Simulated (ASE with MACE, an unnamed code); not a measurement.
# W in place of Mo at several sites of Σ11 (113)[1-10] symmetric tilt boundary in Mo (88 atoms)

At which site of Σ11 (113)[1-10] symmetric tilt boundary in Mo (88 atoms) does W in place of Mo cost least, and what about the site decides it?

Method: Kohn-Sham DFT, PBE, PAW (set soft_2), plane waves, in the unnamed code.

**1. Set-up**

The cell holds 88 atoms: 88 Mo. Its edges and angles: a = 8.938 Å, b = 9.993 Å, c = 21.891 Å, α = 90.0°, β = 90.0°, γ = 132.1°. It derives from Mo. Two grains of Mo, one the mirror image of the other in the boundary plane, two boundaries a cell; of 6 trial joints (lateral shifts, openings, close atoms taken out) the lowest after a short relaxation with the MACE-MP-0b2 potential was kept (shift [0.5, 0.0] of the surface cell, opening 0.96 Å, one of each pair under 1.92 Å removed), then its atoms and the cell's length along the normal were relaxed with that potential. Lattice constants are starting values near those of PBE. Regions: lower grain, 44 atoms (44 Mo); upper grain, 44 atoms (44 Mo).

**2. Single point at the start**

A single point comes first, to see the forces before anything moves.

The input, input.yaml:

```yaml
crystal:
  lattice:
    - [8.93783, 0.0, 0.0]
    - [-6.70337, 7.41086, 0.0]
    - [0.0, 0.0, 21.89098]
  atoms:
    - { symbol: Mo, position: [0.46757, 0.2901, 0.01119] }
    - { symbol: Mo, position: [0.18845, 0.91794, 0.00941] }
    - { symbol: Mo, position: [0.4259, 0.56787, 0.02905] }
    - { symbol: Mo, position: [0.12421, 0.16562, 0.0661] }
    - { symbol: Mo, position: [0.35048, 0.80064, 0.07519] }
    - { symbol: Mo, position: [0.09339, 0.45786, 0.11074] }
    - { symbol: Mo, position: [0.30924, 0.07899, 0.13083] }
    - { symbol: Mo, position: [0.0411, 0.72147, 0.14561] }
    - { symbol: Mo, position: [0.2716, 0.36214, 0.175] }
    - { symbol: Mo, position: [0.4971, 0.99613, 0.19332] }
    - { symbol: Mo, position: [0.22841, 0.63788, 0.21419] }
    - { symbol: Mo, position: [0.45341, 0.27121, 0.24207] }
    - { symbol: Mo, position: [0.18471, 0.91295, 0.26293] }
    - { symbol: Mo, position: [0.41022, 0.54696, 0.28126] }
    - { symbol: Mo, position: [0.14072, 0.18763, 0.31064] }
    - { symbol: Mo, position: [0.37257, 0.8301, 0.32544] }
    - { symbol: Mo, position: [0.08843, 0.45125, 0.34553] }
    - { symbol: Mo, position: [0.33133, 0.10843, 0.38107] }
    - { symbol: Mo, position: [0.05762, 0.7435, 0.39017] }
    - { symbol: Mo, position: [0.25591, 0.34122, 0.42722] }
    - { symbol: Mo, position: [0.49338, 0.99117, 0.44686] }
    - { symbol: Mo, position: [0.21423, 0.61897, 0.44508] }
    - { symbol: Mo, position: [0.71757, 0.2901, 0.94509] }
    - { symbol: Mo, position: [0.43846, 0.91794, 0.94686] }
    - { symbol: Mo, position: [0.6759, 0.56787, 0.92723] }
    - { symbol: Mo, position: [0.37421, 0.16562, 0.89017] }
    - { symbol: Mo, position: [0.60048, 0.80064, 0.88108] }
    - { symbol: Mo, position: [0.34339, 0.45786, 0.84553] }
    - { symbol: Mo, position: [0.55925, 0.07899, 0.82544] }
    - { symbol: Mo, position: [0.2911, 0.72147, 0.81066] }
    - { symbol: Mo, position: [0.5216, 0.36214, 0.78127] }
    - { symbol: Mo, position: [0.7471, 0.99613, 0.76295] }
    - { symbol: Mo, position: [0.47841, 0.63788, 0.74208] }
    - { symbol: Mo, position: [0.70341, 0.27121, 0.7142] }
    - { symbol: Mo, position: [0.43471, 0.91295, 0.69334] }
    - { symbol: Mo, position: [0.66022, 0.54696, 0.67502] }
    - { symbol: Mo, position: [0.39072, 0.18763, 0.64563] }
    - { symbol: Mo, position: [0.62257, 0.8301, 0.63084] }
    - { symbol: Mo, position: [0.33843, 0.45124, 0.61075] }
    - { symbol: Mo, position: [0.58133, 0.10843, 0.57521] }
    - { symbol: Mo, position: [0.30762, 0.7435, 0.56611] }
    - { symbol: Mo, position: [0.50591, 0.34121, 0.52905] }
    - { symbol: Mo, position: [0.74337, 0.99117, 0.50941] }
    - { symbol: Mo, position: [0.46423, 0.61897, 0.51119] }
    - { symbol: Mo, position: [0.96757, 0.2901, 0.01119] }
    - { symbol: Mo, position: [0.68845, 0.91794, 0.00941] }
    - { symbol: Mo, position: [0.9259, 0.56787, 0.02905] }
    - { symbol: Mo, position: [0.62421, 0.16561, 0.0661] }
    - { symbol: Mo, position: [0.85048, 0.80064, 0.07519] }
    - { symbol: Mo, position: [0.59339, 0.45786, 0.11074] }
    - { symbol: Mo, position: [0.80924, 0.07899, 0.13083] }
    - { symbol: Mo, position: [0.5411, 0.72147, 0.14561] }
    - { symbol: Mo, position: [0.7716, 0.36214, 0.175] }
    - { symbol: Mo, position: [0.9971, 0.99613, 0.19332] }
    - { symbol: Mo, position: [0.72841, 0.63788, 0.21419] }
    - { symbol: Mo, position: [0.95341, 0.27121, 0.24207] }
    - { symbol: Mo, position: [0.68471, 0.91295, 0.26293] }
    - { symbol: Mo, position: [0.91022, 0.54696, 0.28126] }
    - { symbol: Mo, position: [0.64072, 0.18763, 0.31064] }
    - { symbol: Mo, position: [0.87257, 0.8301, 0.32544] }
    - { symbol: Mo, position: [0.58843, 0.45125, 0.34553] }
    - { symbol: Mo, position: [0.83133, 0.10843, 0.38107] }
    - { symbol: Mo, position: [0.55762, 0.7435, 0.39017] }
    - { symbol: Mo, position: [0.75591, 0.34122, 0.42722] }
    - { symbol: Mo, position: [0.99338, 0.99117, 0.44686] }
    - { symbol: Mo, position: [0.71423, 0.61897, 0.44508] }
    - { symbol: Mo, position: [0.21757, 0.2901, 0.94509] }
    - { symbol: Mo, position: [0.93846, 0.91794, 0.94686] }
    - { symbol: Mo, position: [0.1759, 0.56787, 0.92723] }
    - { symbol: Mo, position: [0.87421, 0.16562, 0.89017] }
    - { symbol: Mo, position: [0.10048, 0.80064, 0.88108] }
    - { symbol: Mo, position: [0.84339, 0.45786, 0.84553] }
    - { symbol: Mo, position: [0.05924, 0.07899, 0.82544] }
    - { symbol: Mo, position: [0.7911, 0.72147, 0.81066] }
    - { symbol: Mo, position: [0.0216, 0.36214, 0.78127] }
    - { symbol: Mo, position: [0.2471, 0.99613, 0.76295] }
    - { symbol: Mo, position: [0.97841, 0.63788, 0.74208] }
    - { symbol: Mo, position: [0.20341, 0.27121, 0.7142] }
    - { symbol: Mo, position: [0.93471, 0.91295, 0.69334] }
    - { symbol: Mo, position: [0.16022, 0.54696, 0.67502] }
    - { symbol: Mo, position: [0.89072, 0.18763, 0.64563] }
    - { symbol: Mo, position: [0.12257, 0.8301, 0.63084] }
    - { symbol: Mo, position: [0.83843, 0.45124, 0.61075] }
    - { symbol: Mo, position: [0.08132, 0.10843, 0.57521] }
    - { symbol: Mo, position: [0.80762, 0.7435, 0.56611] }
    - { symbol: Mo, position: [0.00591, 0.34121, 0.52905] }
    - { symbol: Mo, position: [0.24337, 0.99117, 0.50941] }
    - { symbol: Mo, position: [0.96423, 0.61897, 0.51119] }
kpoints:
  mp_grid: { grid: [2, 2, 1] }
hamiltonian:
  xc: pbe
scf:
  occupations: { method: fermi_dirac, width: 0.1 }
output:
  forces: true
```

Command:

```
$ dft run input.yaml --threads 6 --pin off --max-ram 102400MiB --backend cuda --events-out ev --progress --plain --runs-dir out
```

Numbers of over 12 decimals in the logs are rounded to 6 here.

The log of the run:

```text
Warning: the atoms were moved onto the symmetric positions of the space group found under crystal.symmetry.tolerance 1.0e-5 (fractional; no operation is sought that the atoms, as they stand in a round, miss by more than twice it, and no atom is moved by as much as it), and the run uses the moved positions. [...]
Warning: at least one further symmetry operation maps every atom of the structure, as the run holds it, onto an atom to within 2.89e-5 (fractional), and is not used: no operation is sought that the atoms, as the run holds them, miss by more than 2.00e-5, twice crystal.symmetry.tolerance (1.0e-5). [...]
[...]
Pseudopotentials: kind: paw
Pseudopotential: Mo, paw, valence charge 14, recommended cutoff 420 eV (normal), Mo.paw
[... 5 lines on functional and potentials left out ...]
device memory: the entry about to start is reckoned to put 21.8 GiB on a device that reports 78.6 GiB free
GPU FFT provider: cuFFT
GPU libraries: cuBLAS 13.8.2, cuFFT 12.4.0, cuSOLVER 12.3.4
Crystal: 88 atoms, lattice volume = 1449.993 Å³
Basis set: ecut = 420 eV, 28321 PW (Γ), exchange–correlation on 120×144×300 points (8 copies of the dense FFT grid, shifted against one another)
Bands: 740, of which v1, the nominal top of the filled ones, is band 616 counted from 1 (615 counted from 0)
Symmetry: 4 space group operations
Space group: Pc (ITA 7), of the structure as read, at distance tolerance 1.1e-4 Å
k-points: 4
[... 3 lines on functional and potentials left out ...]
Initial density: superposition of atomic densities (neutral atoms: chi_scale 0, normalization atom), corrected by the library's trained network
Initial wavefunctions: pseudopotential atomic-orbital guess
GPU buffer pool allocated for 648000 grid points (all kernels)
GPU transforms: local potential and band sums: pruned to the plane-wave sphere, on 60×72×150
[...]
SCF iter   1: F=—  HF=-436110.542657 eV  |F-HF|=—  |Δ(HF+E_count)|=         —  Δρ=8.61e-3  dr2=7.09e0  ethr=1.77e-3  ⟨swp⟩=4.0  Hψ=9599  notcnv=0
preconditioner: auto → Kerker (q_TF=auto, 2.655 Å⁻¹)  [metal: Δε(μ)=0.019 eV  Ē_g=3.924 eV  σ=0.100 eV  W_gap=0.05  n_scr=464 (ndim 8)  ℏωp=22.4 eV  f_vac=0.000  D(μ)=73.38/eV (n_scr^D=688)]
[...]
SCF iter   6: F=—  HF=-436110.302098 eV  |F-HF|=—  |Δ(HF+E_count)|=   4.15e-3  Δρ=7.46e-6  dr2=1.16e-6  ethr=2.40e-9  ⟨swp⟩=2.0  Hψ=4058  notcnv=0
SCF iter   7: F=-436110.302098 eV  HF=-436110.302098 eV  |F-HF|=3.12e-8  |Δ(HF+E_count)|=   1.57e-7  Δρ=1.77e-6  dr2=5.84e-8  ethr=8.12e-12  ⟨swp⟩=4.0  Hψ=8900  notcnv=0
SCF 1 converged in 7 iterations: F = -436110.302098 eV  dr2 = 5.84e-8
[...]
SCF converged after 7 iterations
Free energy (F): -436110.302098 eV
Harris-Foulkes:  -436110.302098 eV  (|F-HF|=3.12e-8)
Internal energy: -436107.833602 eV  (E = F + TS)
E sigma→0 (E₀):  -436109.067850 eV
Entropy (-TS):   -2.468497 eV (-28.051 meV/atom)
Fermi energy:    19.725218 eV
--- Per-component energies (eV) ---
[...]
Σ components = -436110.302098   (vs F -436110.302098, Δ=0.00e0)
--- Forces (eV/Å), atoms counted from 1 ---
  atom   1  Mo    -0.03779784    -0.40725641    -0.27341065
  atom   2  Mo     0.02890696    -0.19156855     1.33489724
  atom   3  Mo     0.00205799    -0.43372947     0.26574429
  atom   4  Mo     0.01023025     0.80431680     0.08467739
[...]
atom  88  Mo     0.03760207     0.40873795    -0.27477353
  max |Σ_I F_I| component: 1.08e-6 eV/Å
```

The job ended after 10 s (1 × NVIDIA H100 80GB HBM3 with 6 threads of AMD EPYC 7R13 (Zen 3), shared host; peak memory 1.4 GiB).

Reading the cycles: dr2 is the Hartree energy of the density residual (eV), the measure of convergence; HF is the Harris–Foulkes estimate of the energy, which meets the free energy F at convergence.

That memory is the host's; the program planned 21.8 GiB on the GPU.

The program notes that the atoms just miss a symmetry operation and positions were snapped to a detected symmetry.

The r.m.s. force at the start is 0.37 eV/Å.

**3. Relaxation**

With the cell held, the atoms are moved downhill towards a nearby minimum.

The input, input.yaml:

```yaml
crystal:
  lattice:
    - [8.93783, 0.0, 0.0]
    - [-6.70337, 7.41086, 0.0]
    - [0.0, 0.0, 21.89098]
  atoms:
    [... the 88 atom lines of step 2 ...]
kpoints:
  mp_grid: { grid: [2, 2, 1] }
hamiltonian:
  xc: pbe
scf:
  occupations: { method: fermi_dirac, width: 0.1 }
output:
  forces: true
relax:
  f_tol: 0.05
  max_steps: 150
```

The log of the run:

```text
[...]
GPU FFT provider: cuFFT
GPU libraries: cuBLAS 13.8.2, cuFFT 12.4.0, cuSOLVER 12.3.4
Crystal: 88 atoms, lattice volume = 1449.993 Å³
Basis set: ecut = 420 eV, 28321 PW (Γ), exchange–correlation on 120×144×300 points (8 copies of the dense FFT grid, shifted against one another)
Bands: 740, of which v1, the nominal top of the filled ones, is band 616 counted from 1 (615 counted from 0)
Symmetry: 4 space group operations
[...]
k-points: 4
[...]
GPU buffer pool allocated for 648000 grid points (all kernels)
[...]
SCF iter   1: F=—  HF=-436110.542658 eV  |F-HF|=—  |Δ(HF+E_count)|=         —  Δρ=8.61e-3  dr2=7.09e0  ethr=1.77e-3  ⟨swp⟩=4.0  Hψ=9599  notcnv=0
[...]
SCF iter   5: F=-436110.302079 eV  HF=-436110.302101 eV  |F-HF|=2.26e-5  |Δ(HF+E_count)|=   8.37e-6  Δρ=2.95e-5  dr2=2.92e-5  ethr=4.63e-8  ⟨swp⟩=2.0  Hψ=3984  notcnv=0
SCF iter   6: F=-436110.302098 eV  HF=-436110.302098 eV  |F-HF|=6.93e-7  |Δ(HF+E_count)|=   2.84e-6  Δρ=7.40e-6  dr2=1.20e-6  ethr=2.37e-9  ⟨swp⟩=2.0  Hψ=7060  notcnv=0
SCF 1 converged in 6 iterations: F = -436110.302098 eV  dr2 = 1.20e-6
[...]
relax step   1: F+E_penalty+E_count = -436110.30209769 eV  Δ(F+E_penalty+E_count) = +0.000e0 eV  max|allowed force component| = 1.335e0 eV/Å  Δτ_max = 0.0000 Å  (6 SCF iters, dr2 threshold 6.25e-5 eV, accepted)
[...]
relax step   2: F+E_penalty+E_count = -436111.86743492 eV  Δ(F+E_penalty+E_count) = -1.565e0 eV  max|allowed force component| = 8.337e-1 eV/Å  Δτ_max = 0.1946 Å  (6 SCF iters, dr2 threshold 1.00e-4 eV, accepted)
[...]
relax step   3: F+E_penalty+E_count = -436112.65369487 eV  Δ(F+E_penalty+E_count) = -7.863e-1 eV  max|allowed force component| = 1.539e-1 eV/Å  Δτ_max = 0.0961 Å  (6 SCF iters, dr2 threshold 4.34e-5 eV, accepted)
[...]
relax step   4: F+E_penalty+E_count = -436112.51510994 eV  Δ(F+E_penalty+E_count) = +1.386e-1 eV  max|allowed force component| = 6.814e-1 eV/Å  Δτ_max = 0.0574 Å  (7 SCF iters, rejected (line search))
[...]
relax step   5: F+E_penalty+E_count = -436112.69499507 eV  Δ(F+E_penalty+E_count) = -4.130e-2 eV  max|allowed force component| = 4.200e-2 eV/Å  Δτ_max = 0.0172 Å  (7 SCF iters, accepted)
SCF converged after 7 iterations
Free energy (F): -436112.694995 eV
[...]
Internal energy: -436110.437802 eV  (E = F + TS)
E sigma→0 (E₀):  -436111.566398 eV
Entropy (-TS):   -2.257194 eV (-25.650 meV/atom)
Fermi energy:    19.729661 eV
[...]
Σ components = -436112.694995   (vs F -436112.694995, Δ=0.00e0)
--- Forces (eV/Å), atoms counted from 1 ---
  atom   1  Mo    -0.00523708    -0.00846019     0.03699938
  atom   2  Mo     0.00131524     0.00782649     0.00330685
  atom   3  Mo    -0.00159471    -0.00541763     0.01114590
  atom   4  Mo    -0.00038664     0.00046528    -0.01306365
[...]
atom  88  Mo     0.00521003     0.00863984     0.03638309
  max |Σ_I F_I| component: 1.41e-6 eV/Å
--- Relaxed structure (5 steps of the walk, 4 accepted, 0 SCFs on fresh bases) ---
  F+E_penalty+E_count = -436112.69499507 eV   max|allowed force component| = 4.200e-2 eV/Å
  atoms:
    - { symbol: Mo, position: [0.458284, 0.279101, 0.00960863] }
    - { symbol: Mo, position: [0.180297, 0.907363, 0.014944] }
    - { symbol: Mo, position: [0.413679, 0.552506, 0.036679] }
    - { symbol: Mo, position: [0.131489, 0.176299, 0.067376] }
[...]
- { symbol: Mo, position: [0.973529, 0.629986, 0.509610] }
```

The job ended after 19 s (1 × NVIDIA H100 80GB HBM3 with 6 threads; peak memory 1.5 GiB).

That memory is the host's; the program planned 21.8 GiB on the GPU.

The relaxation converged after 5 steps, 2.39 eV below its start, with a largest force component of 0.042 eV/Å.

[end of part 1 of 3]

[Logs are printed without paths, hosts, clocks, repeated set-up lines and the standing remarks that a program may print on its own settings, such as how far it seeks lower states.]

[Hosts, paths, dates, database ids (printed as entryN), source tags and the programs' standing remarks are cut or masked in the printed files.]
